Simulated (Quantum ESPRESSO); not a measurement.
# The (110) face of zinc-blende BN (14-atom slab): surface electronic structure, part 6 of 6

Aim: the bands that angle-resolved photoemission would see on the (110) face of zinc-blende BN (14-atom slab), and the vacuum level.

Quantum ESPRESSO 7.5; DFT, PBEsol, plane waves, ultrasoft GBRV pseudopotentials, scalar-relativistic.

So far: The starting structure; Relaxing the atoms; Self-consistent run; Planar potential and vacuum level; Projected DOS and spectra; Bands by layer.

## Step 6: Bands by layer (continued)

A(k,E), middle over k along the path and E. Zero: valence-band maximum.

Values in eV⁻¹, 12 rows by 16 columns, each cell a mean:
```
0.0 0.1 0.0 0.0 0.0 0.0 0.0 0.0 0.0 0.0 0.0 0.0 0.1 0.1 0.0 0.0
0.1 0.1 0.0 0.0 0.0 0.0 0.0 0.0 0.0 0.0 0.0 0.0 0.0 0.0 0.1 0.1
0.1 0.0 0.0 0.0 0.0 0.0 0.0 0.0 0.0 0.0 0.0 0.0 0.0 0.0 0.0 0.1
0.0 0.0 0.0 0.0 0.0 0.0 0.0 0.0 0.0 0.0 0.0 0.0 0.0 0.0 0.0 0.0
0.0 0.0 0.0 0.1 0.4 0.3 0.1 0.0 0.0 0.0 0.1 0.1 0.1 0.1 0.0 0.0
0.2 0.2 0.3 0.5 1.2 0.8 0.2 0.2 0.2 0.1 0.1 0.1 0.1 0.1 0.2 0.2
0.0 0.0 0.1 0.8 0.8 1.4 1.6 0.1 0.1 0.1 0.0 0.0 0.0 0.0 0.0 0.0
0.1 0.4 0.8 1.7 1.2 1.2 2.0 3.6 3.1 2.3 1.4 1.0 0.6 0.1 0.0 0.0
0.6 0.3 1.2 0.5 0.4 0.5 0.9 2.0 2.5 1.4 1.5 1.3 1.7 1.6 0.8 0.8
0.4 1.1 1.2 1.1 1.3 1.3 1.2 1.2 0.9 1.2 1.0 1.0 1.0 1.1 1.1 0.4
2.2 1.9 1.4 0.9 0.9 0.9 1.2 0.1 0.4 1.0 0.6 0.8 0.5 0.8 1.8 1.9
2.4 1.9 0.6 0.7 0.6 0.6 0.4 0.7 0.9 0.8 1.0 0.9 1.0 1.2 2.1 2.8
```
Columns: k along the path (Å⁻¹) from 0 to 4.20 (not evenly spaced); rows upwards: E (eV) from -6.01 to 3.95.

Peaks of A(k,E) at the labelled points: for each region the eleven nearest the zero at most, each over 6 % of that point's highest, and the highest may be left out; weight and spread sum the levels within three half widths or 0.3 eV, so near peaks share levels. Peaks of the spectral function, the first 40 of 121 rows:

| point | weight on | E (eV) | A (1/eV) | weight near the peak | rms spread of levels (eV) |
| --- | --- | --- | --- | --- | --- |
| X | total | -5.23 | 9.369 | 3 | 0.079 |
| X | total | -5.15 | 8.586 | 3 | 0.079 |
| X | total | -4.63 | 7.024 | 2 | 0.092 |
| X | total | -4.45 | 6.965 | 2 | 0.092 |
| X | total | -3.83 | 6.43 | 1 | 0 |
| X | total | -3.25 | 11.25 | 2 | 0.018 |
| X | total | -0.69 | 6.411 | 2 | 0.145 |
| X | total | -0.41 | 6.551 | 2 | 0.145 |
| X | total | 2.19 | 6.459 | 1 | 0 |
| X | total | 2.61 | 6.454 | 1 | 0 |
| X | top | -5.59 | 0.455 | 0.159 | 0.159 |
| X | top | -5.23 | 1.661 | 0.396 | 0.065 |
| X | top | -4.63 | 2.276 | 0.66 | 0.092 |
| X | top | -4.45 | 2.291 | 0.66 | 0.092 |
| X | top | -3.83 | 2.773 | 0.436 | 0 |
| X | top | -3.25 | 3.35 | 0.59 | 0.018 |
| X | top | -0.69 | 3.006 | 0.908 | 0.145 |
| X | top | -0.41 | 2.87 | 0.908 | 0.145 |
| X | top | 2.19 | 2.809 | 0.435 | 0 |
| X | top | 2.61 | 2.961 | 0.459 | 0 |
| X | middle | -5.33 | 6.407 | 2.972 | 0.178 |
| X | middle | -5.23 | 5.619 | 2.077 | 0.084 |
| X | middle | -5.15 | 5.979 | 2.077 | 0.084 |
| X | middle | -4.63 | 2.214 | 0.574 | 0.092 |
| X | middle | -4.45 | 1.905 | 0.574 | 0.092 |
| X | middle | -3.83 | 0.788 | 0.114 | 0 |
| X | middle | -3.27 | 3.991 | 0.714 | 0.018 |
| X | middle | -0.41 | 0.711 | 0.164 | 0.137 |
| X | middle | 2.19 | 0.715 | 0.111 | 0 |
| X | middle | 2.61 | 0.451 | 0.069 | 0 |
| Γ | total | -4.07 | 10.91 | 3 | 0.061 |
| Γ | total | -3.97 | 8.624 | 3 | 0.061 |
| Γ | total | -2.71 | 6.529 | 1 | 0 |
| Γ | total | -2.25 | 6.504 | 1 | 0 |
| Γ | total | -1.87 | 7.216 | 2 | 0.067 |
| Γ | total | -1.73 | 7.285 | 2 | 0.067 |
| Γ | total | -1.03 | 6.47 | 1 | 0 |
| Γ | total | -0.53 | 6.537 | 2 | 0.136 |
| Γ | total | -0.25 | 6.875 | 3 | 0.212 |
| Γ | total | -0.01 | 6.574 | 2 | 0.123 |

States with weight above 0.08 nearest the zero at X of the zone, within the window kept, -6.3 to 4.0 eV (levels that the program groups as degenerate share a row):

| E (eV) | weight, total | weight, top | weight, middle |
| --- | --- | --- | --- |
| -5.14 | 1.00 | 0.11 | 0.75 |
| -4.63 | 1.00 | 0.33 | 0.31 |
| -4.45 | 1.00 | 0.33 | 0.27 |
| -3.82 | 1.00 | 0.44 | 0.11 |
| -3.27 | 1.00 | 0.26 | 0.41 |
| -3.24 | 1.00 | 0.33 | 0.30 |
| -0.70 | 1.00 | 0.47 | 0.05 |
| -0.41 | 1.00 | 0.44 | 0.11 |
| 2.19 | 1.00 | 0.43 | 0.11 |
| 2.61 | 1.00 | 0.46 | 0.07 |

States with weight above 0.08 nearest the zero at Γ of the zone, within the window kept, -6.3 to 4.0 eV (levels that the program groups as degenerate share a row):

| E (eV) | weight, total | weight, top | weight, middle |
| --- | --- | --- | --- |
| -4.06 | 1.00 | 0.31 | 0.32 |
| -3.96 | 1.00 | 0.26 | 0.48 |
| -2.71 | 1.00 | 0.23 | 0.51 |
| -2.24 | 1.00 | 0.21 | 0.55 |
| -1.86 | 1.00 | 0.23 | 0.49 |
| -1.73 | 1.00 | 0.37 | 0.24 |
| -1.03 | 1.00 | 0.33 | 0.32 |
| -0.52 | 1.00 | 0.11 | 0.76 |
| -0.25 | 1.00 | 0.41 | 0.17 |
| 0.00 | 1.00 | 0.35 | 0.29 |

States with weight above 0.08 nearest the zero at Y of the zone, within the window kept, -6.3 to 4.0 eV (levels that the program groups as degenerate share a row):

| E (eV) | weight, total | weight, top | weight, middle |
| --- | --- | --- | --- |
| -3.02 | 1.00 | 0.46 | 0.04 |
| -2.89 | 1.00 | 0.12 | 0.75 |
| -2.75 | 1.00 | 0.36 | 0.24 |
| -2.58 | 1.00 | 0.20 | 0.59 |
| -2.53 | 1.00 | 0.31 | 0.33 |
| -2.48 | 1.00 | 0.10 | 0.78 |
| -2.40 | 1.00 | 0.06 | 0.84 |
| -2.28 | 1.00 | 0.13 | 0.69 |
| -0.48 | 1.00 | 0.45 | 0.09 |
| -0.37 | 1.00 | 0.46 | 0.07 |

States with weight above 0.08 nearest the zero at S of the zone, within the window kept, -6.3 to 4.0 eV (levels that the program groups as degenerate share a row):

| E (eV) | weight, total | weight, top | weight, middle |
| --- | --- | --- | --- |
| -4.34 | 1.00 | 0.36 | 0.25 |
| -4.31 | 1.00 | 0.25 | 0.43 |
| -4.17 | 1.00 | 0.30 | 0.36 |
| -3.32 | 1.00 | 0.23 | 0.48 |
| -2.96 | 1.00 | 0.15 | 0.68 |
| -2.86 | 1.00 | 0.35 | 0.27 |
| -2.57 | 1.00 | 0.23 | 0.52 |
| -0.26 | 1.00 | 0.45 | 0.09 |
| -0.01 | 1.00 | 0.43 | 0.12 |
| 3.94 | 1.00 | 0.46 | 0.07 |

## Step 7: What came out

```yaml
ionisation_potential: 6.68 eV
electron_affinity_kohn_sham: 4.48 eV
states_held_at_the_top: -0.70 eV at X (47 % on each face)
```

In words: The valence top of the (110) face of zinc-blende BN (14-atom slab) lies 6.68 eV below the vacuum and the lowest empty level 4.48 eV. The gap on the path is indirect, from Γ to X. 1 level of weight over 0.3 between −3.0 and 3.0 eV at the labelled points keeps to the outer layers (over 36 % in the top region, under 6 % in the middle), as surface states do (in so thin a slab a quantum-well level with a node in the middle can look the same); it lies at -0.70 eV (X). At 21.2 eV the valence spectrum has its highest listed peaks within 10.8 eV at 0.3 eV (N 2p), 3.3 eV (N 2p), 3.7 eV (N 2p), 4.6 eV (N 2p) and 5.6 eV (N 2p). At 1486.7 eV the valence spectrum has its highest listed peaks within 13 eV at 0.3 eV (N 2s), 4.8 eV (mixed, N 2s leading), 5.7 eV (N 2s), 6.5 eV (N 2s) and 8.0 eV (N 2s), and the deeper N 2s line at 15.3 eV is higher still. The shell named is the one with most of the intensity, cross sections included, not always the one with most states there. The slab's own atoms span 7.6 Å, so bulk bands appear as a few quantum-well levels, and states of the two faces can mix. The affinity uses the Kohn–Sham gap, which is too small, so the true affinity is lower and the true ionisation potential usually higher.

Measured cost of this study's runs, whether or not they are used above (PBEsol, BN, 14 atoms, cutoff 544.2 eV), on shared hosts:

| program | run | k-mesh | hardware | wall time |
| --- | --- | --- | --- | --- |
| Quantum ESPRESSO's pw.x | relaxation of atoms | 8×6×1 | 4 MPI ranks of Arm Neoverse V1 | 5.3 min |
| Quantum ESPRESSO's pw.x | SCF | 10×8×1 | 4 MPI ranks of Arm Neoverse V1 | 66 s |
| Quantum ESPRESSO's pp.x and average.x | post-processing | 10×8×1 | 1 thread of Arm Neoverse V1 | 1.4 s |
| Quantum ESPRESSO's projwfc.x | projections | 10×8×1 | 4 MPI ranks of Arm Neoverse V1 | 1.7 s |
| Quantum ESPRESSO's pw.x | bands at fixed density | – | 4 MPI ranks of Arm Neoverse V1 | 36 s |

Each time is that of one step. Some steps read the files of earlier runs, which need not all be listed here.

[Logs are printed without paths, hosts, clocks, repeated set-up lines and the standing remarks that a program may print on its own settings, such as how far it seeks lower states.]

[Hosts, paths, dates, database ids (printed as entryN), source tags and the programs' standing remarks are cut or masked in the printed files.]

[Maps of the electrostatic potential energy from the unnamed code leave out the sawtooth potential of an applied field or a dipole correction, so their vacuum need not be flat; work functions include it.]
